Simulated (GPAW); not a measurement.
Computed results, one entry a study.

**A Mn chain with one O atom in line: converging a transmission**

The cell holds 13 atoms: 12 Mn and 1 O. Its edges and angles: a = 9.000 Å, b = 9.000 Å, c = 30.880 Å, α = 90.0°, β = 90.0°, γ = 90.0°. Regions: left lead, 6 atoms (6 Mn); channel, 1 atom (1 O); right lead, 6 atoms (6 Mn). Vacuum lies along a and b. The structure is stacked along c, and the current runs across the ab planes.

| Item | Value |
| --- | --- |
| method | GPAW LCAO, PAW setups; Landauer transmission from Green's functions with principal layers (ASE), zero bias (and 1 further level or step) |
| program | GPAW 26.7.0 |
| settings of one run | DZP basis, LDA, grid spacing 0.18 Å, smearing width 0.1 eV, energies (-2, 2, 0.05) eV, broadening 0.0001 eV, 1×1×3 SCF mesh, 11 k-points along the leads, period 10 Å, temperature 77 K, bias (0.1, 0.2, 0.5, 1, 1.5, 2) V, collinear spin, starting moments on Mn, summing to 48 μB |
| cost | 18 runs, 66 min in all on 1 thread of Arm Neoverse V2, shared host (the runs of this entry) |
| notes | The geometry was built from estimated bond lengths and not relaxed, so the numbers describe this model structure. The currents use the zero-bias T(E) throughout, which holds only while the bias is small against the distance to the nearest feature. One magnetic start was tried; another order may lie lower. |
| conductance at the base settings | 1.22 G₀ |
| range over the k-points along the lead (2 to 30) | 0.698 to 1.25 G₀ |
| range over the smearing (0.01 to 0.4 eV) | 0.374 to 1.46 G₀ |
| range over the broadening (1.0e-6 to 0.05 eV) | 0.220 to 1.23 G₀ |
| range over the grid spacing (0.14 to 0.3 Å) | 1.18 to 1.24 G₀ |

At the base settings the conductance, averaged at 77 K, is 1.22 G₀. In the k-points along the lead, the last two values still differ by over 3 %, so convergence isn't shown.

[Hosts, paths, dates, database ids (printed as entryN), source tags and the programs' standing remarks are cut or masked in the printed files.]
